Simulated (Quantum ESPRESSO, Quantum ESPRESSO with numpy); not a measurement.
# SiGe ([001] superlattice of 4 + 4 atomic layers, cell built by hand): band edges, effective masses and transport, part 8 of 8

Wanted: the gap, valleys, effective masses and constant-relaxation-time transport of SiGe ([001] superlattice of 4 + 4 atomic layers, cell built by hand).

Quantum ESPRESSO 7.5; DFT PBEsol, scalar-relativistic, plane waves, GBRV ultrasoft pseudopotentials.

So far. Step 6 (Bands along a path): The path shows an indirect gap of 0.26 eV (valence top at Γ, conduction bottom at Z). The least direct gap is 0.34 eV. Step 9 (Curvature at the band edges): The refined gap is 0.257 eV, within a few meV of the value on the ground-state mesh.

The structure was built from a prototype and need not be the compound's stable phase.

## (10) Boltzmann transport at constant relaxation time

The bands are interpolated by star functions and summed on a fine mesh. With rigid bands and one relaxation time τ, the Seebeck coefficient is free of τ and the conductivities scale with it.

This step: DFT PBEsol, scalar-relativistic, plane waves, GBRV ultrasoft pseudopotentials (Quantum ESPRESSO with numpy post-processing).

This step gave:

```
hole density-of-states mass at 300 K     : 0.56 m_e, all valleys
electron density-of-states mass at 300 K : 0.527 m_e, all valleys; rough where light
gap used                                 : 0.2568 eV
```

Rigid bands, constant relaxation time; rows that the mesh does not resolve are left out. Transport, by row, the first 40 of 46 rows:

| T (K) | doping (cm^-3, + holes) | mu - E_VBM (eV) | S x (uV/K) | S y (uV/K) | S z (uV/K) | sigma/tau x (1/(Ω m s)) | sigma/tau y (1/(Ω m s)) | sigma/tau z (1/(Ω m s)) | kappa_e/tau x (W/(m K s)) | kappa_e/tau y (W/(m K s)) | kappa_e/tau z (W/(m K s)) | S² sigma/tau x (W/(m K² s)) | S² sigma/tau y (W/(m K² s)) | S² sigma/tau z (W/(m K² s)) | R_H, B along z (cm³/C) | Lorenz number (1e-8 V²/K²) | conductivity mass (m_e) | minority/majority carriers | mean S with tau ~ 1/DOS (uV/K) |
| --- | --- | --- | --- | --- | --- | --- | --- | --- | --- | --- | --- | --- | --- | --- | --- | --- | --- | --- | --- |
| 300 | -1.00e21 | 0.6359 | -46.4 | -37.3 | -67 | 8.02e19 | 9.94e19 | 4.09e19 | 5.90e14 | 7.31e14 | 3.04e14 | 1.72e11 | 1.38e11 | 1.84e11 | -0.00316 | 2.46 | 0.383 | 2.20e-13 | -21.1 |
| 300 | -3.00e20 | 0.4879 | -70.4 | -55.3 | -102 | 2.73e19 | 4.13e19 | 8.63e18 | 1.91e14 | 2.92e14 | 6.02e13 | 1.35e11 | 1.26e11 | 8.99e10 | -0.0137 | 2.34 | 0.328 | 2.20e-10 | -22 |
| 300 | -1.00e20 | 0.3862 | -100.6 | -84.8 | -231.4 | 8.18e18 | 1.59e19 | 1.00e18 | 6.57e13 | 1.13e14 | 8.75e12 | 8.27e10 | 1.14e11 | 5.36e10 | -0.0515 | 2.49 | 0.338 | 3.40e-8 | -40.6 |
| 300 | -1.00e19 | 0.2664 | -221.6 | -223.1 | -236.1 | 8.91e17 | 1.77e18 | 6.78e16 | 5.74e12 | 1.07e13 | 8.31e11 | 4.38e10 | 8.79e10 | 3.78e9 | -0.606 | 2.11 | 0.31 | 3.50e-5 | -168.7 |
| 300 | -3.00e18 | 0.2294 | -317.2 | -319.4 | -318.1 | 2.74e17 | 5.39e17 | 2.12e16 | 1.72e12 | 3.22e12 | 3.03e11 | 2.75e10 | 5.50e10 | 2.15e9 | -2.03 | 2.1 | 0.304 | 4.90e-4 | -263.9 |
| 300 | -1.00e18 | 0.1993 | -406.2 | -408.9 | -332.1 | 9.25e16 | 1.82e17 | 7.64e15 | 6.84e11 | 1.27e12 | 3.15e11 | 1.53e10 | 3.04e10 | 8.43e8 | -6.06 | 2.68 | 0.301 | 0.0047 | -351.9 |
| 300 | -1.00e17 | 0.1468 | -418.5 | -434.6 | 440.6 | 1.42e16 | 2.77e16 | 4.89e15 | 9.09e11 | 1.61e12 | 4.16e11 | 2.49e9 | 5.23e9 | 9.49e8 | -34.2 | 20.9 | - | 0.26 | -318.3 |
| 300 | 1.00e17 | 0.1123 | 196.9 | 152.8 | 558.2 | 9.83e15 | 1.84e16 | 1.51e16 | 1.26e12 | 2.30e12 | 2.11e11 | 3.81e8 | 4.29e8 | 4.71e9 | -11.9 | 29 | - | 0.26 | 250.2 |
| 300 | 1.00e18 | 0.0599 | 465 | 432.8 | 408 | 4.91e16 | 8.90e16 | 1.10e17 | 6.19e11 | 1.05e12 | 6.39e11 | 1.06e10 | 1.67e10 | 1.82e10 | 2.48 | 3.1 | 0.343 | 0.0047 | 361.1 |
| 300 | 3.00e18 | 0.0299 | 382.3 | 351.2 | 315.9 | 1.48e17 | 2.66e17 | 3.24e17 | 1.24e12 | 1.97e12 | 1.87e12 | 2.17e10 | 3.28e10 | 3.24e10 | 0.877 | 2.29 | 0.344 | 4.90e-4 | 274.5 |
| 300 | 1.00e19 | -0.0067 | 283.1 | 254 | 218.9 | 5.23e17 | 9.03e17 | 1.05e18 | 4.12e12 | 6.35e12 | 6.36e12 | 4.19e10 | 5.82e10 | 5.01e10 | 0.266 | 2.27 | 0.342 | 3.60e-5 | 176.8 |
| 300 | 1.00e20 | -0.1145 | 135.8 | 116.5 | 102.1 | 6.78e18 | 9.35e18 | 7.73e18 | 5.36e13 | 7.10e13 | 6.41e13 | 1.25e11 | 1.27e11 | 8.06e10 | 0.0318 | 2.64 | 0.354 | 5.60e-8 | 38.8 |
| 300 | 3.00e20 | -0.1962 | 89.9 | 80.8 | 84.4 | 2.35e19 | 2.76e19 | 2.19e19 | 1.58e14 | 1.91e14 | 1.52e14 | 1.90e11 | 1.80e11 | 1.56e11 | 0.0143 | 2.29 | 0.347 | 7.90e-10 | 53.7 |
| 300 | 1.00e21 | -0.3709 | 28.3 | 26.7 | 22.9 | 8.35e19 | 9.07e19 | 7.24e19 | 5.80e14 | 6.34e14 | 4.95e14 | 6.67e10 | 6.48e10 | 3.81e10 | 0.00436 | 2.31 | 0.343 | 2.70e-13 | 15.5 |
| 600 | -1.00e21 | 0.6247 | -87.2 | -73.2 | -117 | 8.12e19 | 9.91e19 | 4.36e19 | 1.19e15 | 1.44e15 | 6.07e14 | 6.17e11 | 5.31e11 | 5.97e11 | -0.00332 | 2.41 | 0.378 | 2.10e-7 | -35.8 |
| 600 | -3.00e20 | 0.4655 | -132 | -108.6 | -190.3 | 2.61e19 | 3.84e19 | 9.28e18 | 3.80e14 | 5.37e14 | 1.42e14 | 4.55e11 | 4.53e11 | 3.36e11 | -0.0135 | 2.39 | 0.344 | 1.50e-5 | -45.7 |
| 600 | -1.00e20 | 0.3571 | -188 | -161.1 | -292.6 | 8.53e18 | 1.46e19 | 1.98e18 | 1.34e14 | 2.00e14 | 3.49e13 | 3.01e11 | 3.80e11 | 1.69e11 | -0.0472 | 2.45 | 0.336 | 3.80e-4 | -92.3 |
| 600 | -3.00e19 | 0.2683 | -258.9 | -237.8 | -353 | 2.59e18 | 4.72e18 | 4.59e17 | 4.92e13 | 7.19e13 | 2.15e13 | 1.73e11 | 2.67e11 | 5.72e10 | -0.17 | 3.06 | 0.329 | 0.007 | -166.2 |
| 600 | -1.00e19 | 0.2058 | -297 | -289.5 | -163.8 | 9.63e17 | 1.76e18 | 2.04e17 | 4.02e13 | 5.46e13 | 3.26e13 | 8.50e10 | 1.48e11 | 5.47e9 | -0.45 | 7.24 | - | 0.066 | -213.7 |
| 600 | -3.00e18 | 0.1602 | -202.8 | -234.4 | 191.7 | 5.13e17 | 9.04e17 | 2.07e17 | 5.67e13 | 7.68e13 | 3.18e13 | 2.11e10 | 4.97e10 | 7.60e9 | -0.673 | 17 | - | 0.36 | -157.6 |
| 600 | -1.00e18 | 0.1424 | -101.3 | -155.7 | 288 | 4.45e17 | 7.56e17 | 2.48e17 | 6.35e13 | 8.83e13 | 2.75e13 | 4.56e9 | 1.83e10 | 2.06e10 | -0.598 | 20.6 | - | 0.7 | -87.9 |
| 600 | -1.00e17 | 0.134 | -41.9 | -105.8 | 318 | 4.30e17 | 7.15e17 | 2.77e17 | 6.54e13 | 9.24e13 | 2.54e13 | 7.56e8 | 8.00e9 | 2.80e10 | -0.508 | 21.5 | - | 0.97 | -46.7 |
| 600 | 1.00e17 | 0.1321 | -28.1 | -93.7 | 323.4 | 4.28e17 | 7.08e17 | 2.84e17 | 6.56e13 | 9.32e13 | 2.49e13 | 3.37e8 | 6.22e9 | 2.97e10 | -0.483 | 21.6 | - | 0.97 | -37 |
| 600 | 1.00e18 | 0.1237 | 35 | -36.9 | 342.5 | 4.26e17 | 6.89e17 | 3.21e17 | 6.59e13 | 9.54e13 | 2.30e13 | 5.21e8 | 9.37e8 | 3.77e10 | -0.361 | 21.4 | - | 0.7 | 7.1 |
| 600 | 3.00e18 | 0.106 | 160.2 | 86 | 360.6 | 4.56e17 | 7.04e17 | 4.26e17 | 6.23e13 | 9.38e13 | 1.98e13 | 1.17e10 | 5.20e9 | 5.54e10 | -0.0854 | 18.5 | - | 0.36 | 94.8 |
| 600 | 1.00e19 | 0.0611 | 322 | 274.9 | 335.7 | 7.78e17 | 1.10e18 | 9.22e17 | 4.31e13 | 6.77e13 | 1.93e13 | 8.07e10 | 8.34e10 | 1.04e11 | 0.207 | 7.73 | - | 0.067 | 205 |
| 600 | 3.00e19 | 8.00e-4 | 304.1 | 275.7 | 265.5 | 2.10e18 | 2.84e18 | 2.50e18 | 4.00e13 | 5.73e13 | 3.78e13 | 1.94e11 | 2.15e11 | 1.76e11 | 0.113 | 3.03 | 0.344 | 0.0074 | 180.3 |
| 600 | 1.00e20 | -0.081 | 220 | 200.5 | 190.8 | 7.36e18 | 9.29e18 | 7.73e18 | 9.67e13 | 1.25e14 | 1.07e14 | 3.56e11 | 3.73e11 | 2.81e11 | 0.0384 | 2.25 | 0.347 | 4.60e-4 | 116.7 |
| 600 | 3.00e20 | -0.1799 | 141 | 131.2 | 130 | 2.40e19 | 2.77e19 | 2.23e19 | 2.77e14 | 3.32e14 | 2.65e14 | 4.77e11 | 4.78e11 | 3.77e11 | 0.0144 | 1.97 | 0.343 | 2.30e-5 | 88.6 |
| 600 | 1.00e21 | -0.3648 | 56.5 | 54.3 | 48.2 | 8.04e19 | 8.74e19 | 6.86e19 | 1.01e15 | 1.10e15 | 8.19e14 | 2.57e11 | 2.58e11 | 1.60e11 | 0.00438 | 2.06 | 0.358 | 1.90e-7 | 30.1 |
| 900 | -1.00e21 | 0.6053 | -124.3 | -107.5 | -151.6 | 8.16e19 | 9.78e19 | 4.54e19 | 1.74e15 | 2.10e15 | 8.45e14 | 1.26e12 | 1.13e12 | 1.04e12 | -0.0035 | 2.31 | 0.376 | 3.50e-5 | -53.9 |
| 900 | -3.00e20 | 0.4306 | -184.9 | -157.9 | -243.7 | 2.55e19 | 3.56e19 | 1.06e19 | 5.80e14 | 7.67e14 | 2.41e14 | 8.71e11 | 8.87e11 | 6.28e11 | -0.0132 | 2.46 | 0.355 | 0.0011 | -80.7 |
| 900 | -1.00e20 | 0.31 | -244.2 | -215.3 | -305.8 | 8.74e18 | 1.34e19 | 2.98e18 | 2.78e14 | 3.61e14 | 1.56e14 | 5.21e11 | 6.24e11 | 2.79e11 | -0.0419 | 3.51 | 0.341 | 0.015 | -130.9 |
| 900 | -3.00e19 | 0.2125 | -235.4 | -228.5 | -142 | 3.41e18 | 5.34e18 | 1.31e18 | 3.03e14 | 3.61e14 | 2.43e14 | 1.89e11 | 2.79e11 | 2.63e10 | -0.097 | 10 | - | 0.15 | -144.2 |
| 900 | -1.00e19 | 0.164 | -126.9 | -152.7 | 75 | 2.44e18 | 3.68e18 | 1.26e18 | 3.77e14 | 4.54e14 | 2.48e14 | 3.92e10 | 8.58e10 | 7.09e9 | -0.0939 | 16.3 | - | 0.5 | -85.2 |
| 900 | -3.00e18 | 0.1444 | -54.6 | -94.3 | 152.6 | 2.28e18 | 3.36e18 | 1.37e18 | 3.96e14 | 4.87e14 | 2.31e14 | 6.79e9 | 2.99e10 | 3.18e10 | -0.0705 | 17.7 | - | 0.81 | -42.4 |
| 900 | -1.00e18 | 0.1387 | -31.6 | -74.8 | 171.8 | 2.26e18 | 3.30e18 | 1.41e18 | 3.98e14 | 4.94e14 | 2.25e14 | 2.25e9 | 1.84e10 | 4.17e10 | -0.0613 | 17.8 | - | 0.93 | -28.5 |
| 900 | -1.00e17 | 0.1361 | -21 | -65.6 | 179.9 | 2.25e18 | 3.27e18 | 1.44e18 | 3.99e14 | 4.97e14 | 2.22e14 | 9.97e8 | 1.41e10 | 4.64e10 | -0.0569 | 17.8 | - | 0.99 | -22.1 |
| 900 | 1.00e17 | 0.1355 | -18.7 | -63.6 | 181.6 | 2.25e18 | 3.27e18 | 1.44e18 | 3.99e14 | 4.97e14 | 2.21e14 | 7.86e8 | 1.32e10 | 4.75e10 | -0.0559 | 17.8 | - | 0.99 | -20.6 |
| 900 | 1.00e18 | 0.133 | -8.1 | -54.3 | 189.2 | 2.25e18 | 3.25e18 | 1.46e18 | 3.99e14 | 4.99e14 | 2.18e14 | 1.47e8 | 9.58e9 | 5.25e10 | -0.0513 | 17.8 | - | 0.93 | -14.1 |

Mean of the diagonal. Seebeck coefficient against p-type doping:

| p-type doping (cm^-3) | 300 K (μV/K) | 600 K (μV/K) | 900 K (μV/K) |
| --- | --- | --- | --- |
| 1.0e17 | 303 | 67.2 | 33.1 |
| 1.0e18 | 435 | 114 | 42.3 |
| 3.0e18 | 350 | 202 | 62.4 |
| 1.0e19 | 252 | 311 | 126 |
| 3.0e19 | - | 282 | 228 |
| 1.0e20 | 118 | 204 | 237 |
| 3.0e20 | 85 | 134 | 166 |
| 1.0e21 | 26 | 53 | 77.5 |

Density of states against energy, zero at the valence-band maximum; read off at these points:

| energy (eV) | density of states (states/eV/cell) |
| --- | --- |
| -1.50 | 4.25 |
| -1.42 | 4.20 |
| -1.40 | 3.92 |
| -1.30 | 3.33 |
| -1.20 | 3.13 |
| -1.10 | 2.76 |
| -1.00 | 1.92 |
| -0.90 | 1.54 |
| -0.80 | 1.44 |
| -0.70 | 1.64 |
| -0.60 | 1.53 |
| -0.50 | 1.00 |
| -0.40 | 0.732 |
| -0.30 | 0.626 |
| -0.20 | 0.56 |
| -0.10 | 0.2 |
| 0.00 | 0.017 |
| 0.10 | 0 |
| 0.20 | 0 |
| 0.30 | 0.0760 |
| 0.40 | 0.173 |
| 0.50 | 0.502 |
| 0.60 | 1.04 |
| 0.70 | 1.37 |
| 0.80 | 1.52 |
| 0.90 | 1.92 |
| 1.00 | 2.80 |
| 1.04 | 3.16 |
| 1.10 | 2.71 |
| 1.20 | 2.82 |
| 1.30 | 3.12 |
| 1.40 | 3.45 |
| 1.50 | 4.71 |
| 1.60 | 5.40 |
| 1.64 | 6.17 |
| 1.70 | 5.53 |

The hot, lightly doped rows show conduction by both carriers. Its onset is set by the gap, which a semilocal level does not get right.

Settings: bands on 12×12×6 points, 1263 star functions (5 a point), sums on 77×77×28; no shift of the gap.

The thermal density-of-states mass of electrons, 0.53 mₑ, agrees with 0.54 mₑ from the curvature and the valley count.

## (11) What came out

```json
{"gap": "0.257 eV, indirect", "valence-band maximum": "Γ", "conduction-band minimum": "Z", "electron masses (mₑ)": "0.143, 0.272, 4.06", "hole masses along [100], from the top branch down (mₑ)": "2.11, 0.0626, 0.257", "hole masses along [001], from the top branch down (mₑ)": "0.238, 0.238, 0.0844", "Seebeck coefficient at 300 K, n-type 1e19 cm⁻³ (x, y, z)": "-222, -223, -236 µV/K", "Seebeck coefficient at 300 K, p-type 1e19 cm⁻³ (x, y, z)": "283, 254, 219 µV/K"}
```

SiGe ([001] superlattice of 4 + 4 atomic layers, cell built by hand) has an indirect gap of 0.26 eV at this level, from Γ to Z, with conductivity masses of 0.28 mₑ (from the curvature) for electrons and 0.34 mₑ (thermal average) for holes. The conduction valley is strongly anisotropic: its heaviest mass is 28 times its lightest. A second conduction valley lies only 0.162 eV higher and fills at high doping or temperature. At 1e20 cm⁻³ and 300 K the power factor over τ is larger for holes, by a factor of 1.3; equal relaxation times are assumed, which favours heavy bands. At low doping and high temperature, carriers excited across this gap cut the Seebeck coefficient and raise the Lorenz number. Semilocal functionals usually give gaps that are too small, and light masses that are too light along with them. Spin–orbit coupling is left out, which can shift and split bands of the heavier elements. Principal masses come from a fit over all directions and scatter against single directions by up to about 15 % where the bands are not parabolic. The cell was built by hand with ideal stacking and relaxed free-standing, without a substrate.

Measured cost of this study's runs, whether or not they are used above (Quantum ESPRESSO's pw.x, PBEsol, SiGe, 8 atoms, cutoff 45 Ry), all on 4 MPI ranks of Intel Xeon Platinum 8259CL at 2.50GHz (Skylake/Cascade Lake), shared host:

| run | k-mesh | dense mesh | runs | wall time |
| --- | --- | --- | --- | --- |
| SCF | 6×6×2 | – | 1 | 47 s |
| cell relaxation | 8×8×4 | – | 1 | 18 min |
| SCF | 8×8×4 | – | 1 | 2.1 min |
| states at fixed density | 12×12×6 | 12×12×6 | 1 | 2.7 min |
| bands at fixed density | – | – | 4 | 18 s to 2.9 min each |

Each time is that of one step. Some steps read the files of earlier runs, which need not all be listed here.

[Launcher and loader lines and one remark on files are left out of these logs.]

[Logs are printed without paths, hosts, clocks, repeated set-up lines and the standing remarks that a program may print on its own settings, such as how far it seeks lower states.]

[Hosts, paths, dates, database ids (printed as entryN), source tags and the programs' standing remarks are cut or masked in the printed files.]
